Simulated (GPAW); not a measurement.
# GaS (GaSe-type monolayer): sheet polarisability, part 2 of 2

What do local fields do to the response of GaS (GaSe-type monolayer)?

GPAW 26.7.0; LDA and many-body steps on it, plane waves.

So far. Step 3 (RPA response): The static value is 3.51. Step 4 (RPA response, local-field cutoff (12×12×1 mesh, 67 …): The static value is 3.41.

## 6. RPA response, scissors (12×12×1 mesh, 67 bands, screening to 50 eV, broadening 0.2 eV)

Level of this step: linear response, RPA, on LDA, plane waves, PAW (GPAW).

File run.py:

```python
import json
import numpy as np
from gpaw.mpi import world
from gpaw.response.df import DielectricFunction

df = DielectricFunction('full.gpw',
    ecut=50,
    nbands=67,
    eta=0.2,
    frequencies={'type': 'nonlinear', 'domega0': 0.05, 'omega2': 10.0},
    intraband=False,
    truncation='2D',
    eshift=1.5,
    txt='df.txt')
res = {'optical': {}, 'eels': []}
for d in 'x':
    y0, y = df.get_polarizability(direction=d, xc='RPA', filename=None)
    res['optical'][d] = [y0.real, y0.imag, y.real, y.imag]
res['w'] = df.get_frequencies()
for q_c in []:
    res['eels'].append(df.get_eels_spectrum(q_c=q_c, xc='RPA', filename=None))

if world.rank == 0:
    with open('result.json', 'w') as f:
        json.dump(res, f, default=lambda x: x.tolist())
```

Command:

```console
> mpirun -n 16 gpaw python run.py
```

Numbers of over 12 decimals in the logs are rounded to 6 here.

The log of the run:

```text
Using integrator: PointIntegrator
NonLinearFrequencyDescriptor(from 0.000 to 41.774 eV, 307 points)
Nonperiodic BCs:  [False False  True]
Using integrator: PointIntegrator
NonLinearFrequencyDescriptor(from 0.000 to 41.774 eV, 307 points)
Nonperiodic BCs:  [False False  True]

Calculating chi0 body with:
    Ground state adapter containing:
    Number of spins: 1
    Number of kpoints: 144
    Number of irreducible kpoints: 19
    Number of completely occupied states: 9
    Number of partially occupied states: 9
    Occupied states memory: 3.337097 M / cpu

[...]
Ground state adapter containing:
    Number of spins: 1
    Number of kpoints: 144
    Number of irreducible kpoints: 19
    Number of completely occupied states: 9
    Number of partially occupied states: 9
    Occupied states memory: 3.337097 M / cpu

    Linear response parametrization:
    Number of frequency points: 307
    Planewave cutoff: 50.0
    Number of bands: 67
    Number of planewaves: 125
    Broadening (eta): 0.2
Integrating chi0 head and wings.

Symmetries of q_c:
    Direct symmetries (Uq -> q): 12
    Indirect symmetries (TUq -> q): 12
In total 24 allowed symmetries.

  [... matrices ...]
19 groups of equivalent kpoints. 86.805556% reduction.

Integral kind: spectral function wings
```

The job ended after 8.3 s (16 MPI ranks of AMD EPYC 7R43, shared host; peak memory 7.4 GiB; 2.1 min of CPU time).

Numbers from this step:

- static polarisability of the sheet (Å): 2.788
- the same without local fields: 3.181

The static value is 2.79.

## 7. RPA response, q off the mesh (12×12×1 mesh, 67 bands, screening to 30 eV, broadening 0.2 eV)

Edit run.py of step 6 so:

```diff
@@ -6,3 +6,3 @@
 df = DielectricFunction('full.gpw',
-    ecut=50,
+    ecut=30,
     nbands=67,
@@ -12,3 +12,2 @@
     truncation='2D',
-    eshift=1.5,
     txt='df.txt')
@@ -19,3 +18,3 @@
 res['w'] = df.get_frequencies()
-for q_c in []:
+for q_c in [[0.137, 0, 0]]:
     res['eels'].append(df.get_eels_spectrum(q_c=q_c, xc='RPA', filename=None))
```

Command:

```console
> mpirun -n 16 gpaw python run.py
```

The log of the run:

```text
Using integrator: PointIntegrator
NonLinearFrequencyDescriptor(from 0.000 to 41.774 eV, 307 points)
Nonperiodic BCs:  [False False  True]
Using integrator: PointIntegrator
NonLinearFrequencyDescriptor(from 0.000 to 41.774 eV, 307 points)
Nonperiodic BCs:  [False False  True]

Calculating chi0 body with:
    Ground state adapter containing:
    Number of spins: 1
    Number of kpoints: 144
    Number of irreducible kpoints: 19
    Number of completely occupied states: 9
    Number of partially occupied states: 9
    Occupied states memory: 3.337097 M / cpu

[...]
Number of frequency points: 307
    Planewave cutoff: 30.0
    Number of bands: 67
    Number of planewaves: 67
    Broadening (eta): 0.2
    comm.size: 16
    kncomm.size: 16
    blockcomm.size: 1

    Memory estimate of potentially large arrays:
        chi0_wGG: 21.028488 M / cpu
Integrating chi0 body.

Symmetries of q_c:
    Direct symmetries (Uq -> q): 4
    Indirect symmetries (TUq -> q): 0
In total 4 allowed symmetries.

  [... matrices ...]
78 groups of equivalent kpoints. 45.833333% reduction.

Integral kind: spectral function

--- the script ended with ---
ValueError: Requested k-point is not on the grid. Please check that your q-points of interest are commensurate with the k-point grid.
```

The job ended after 17 s (16 MPI ranks; peak memory 4.3 GiB).

The run stopped with an error after 17 s.

The program's words: ValueError: Requested k-point is not on the grid. Please check that your q-points of interest are commensurate with the k-point grid.

The fault put into this input: q off the mesh.

## 8. The runs together

Times are wall times on 16 MPI ranks of AMD EPYC 7R43, shared host, good to a factor of about two.

The polarisability of a sheet is α = (ε − 1) L / 4π, with L the height of the cell, and does not depend on L.

```
                                                                                              run  static polarisability (Å)  without local fields   time
                                                                                     RPA response                       3.51                  4.06   20 s
RPA response, local-field cutoff (12×12×1 mesh, 67 bands, screening to 100 eV, broadening 0.2 eV)                       3.41                  4.06   29 s
        RPA response, fewer bands (12×12×1 mesh, 14 bands, screening to 50 eV, broadening 0.2 eV)                       3.29                  3.67  7.5 s
           RPA response, scissors (12×12×1 mesh, 67 bands, screening to 50 eV, broadening 0.2 eV)                       2.79                  3.18  8.3 s
```

## 9. Results

```json
{
 "RPA response": "static polarisability (Å) 3.51",
 "RPA response, local-field cutoff (12×12×1 mesh, 67 bands, screening to 100 eV, broadening 0.2 eV)": "static polarisability (Å) 3.41",
 "RPA response, fewer bands (12×12×1 mesh, 14 bands, screening to 50 eV, broadening 0.2 eV)": "static polarisability (Å) 3.29",
 "RPA response, scissors (12×12×1 mesh, 67 bands, screening to 50 eV, broadening 0.2 eV)": "static polarisability (Å) 2.79"
}
```

What this shows: In the optical limit the electronic static polarisability (Å) is 3.51, against 4.06 without local fields. RPA response, local-field cutoff (12×12×1 mesh, 67 bands, screening to 100 eV, broadening 0.2 eV): static polarisability (Å) = 3.41. RPA response, fewer bands (12×12×1 mesh, 14 bands, screening to 50 eV, broadening 0.2 eV): static polarisability (Å) = 3.29. RPA response, scissors (12×12×1 mesh, 67 bands, screening to 50 eV, broadening 0.2 eV): static polarisability (Å) = 2.79. ε(0) converges slowly with a Γ-centred mesh, and this one is not shown settled. Unless a shift is named, the levels are those of the density functional, and only a kernel with a long-range part can bind an exciton.

[Paths, hosts, dates, memory and timing lines, banners, echoed tables and standing remarks are left out of the program output.]

[Logs are printed without paths, hosts, clocks, repeated set-up lines and the standing remarks that a program may print on its own settings, such as how far it seeks lower states.]

[Runs of the session that timed out or met a known fault of the program may be left out.]

[Hosts, paths, dates, database ids (printed as entryN), source tags and the programs' standing remarks are cut or masked in the printed files.]
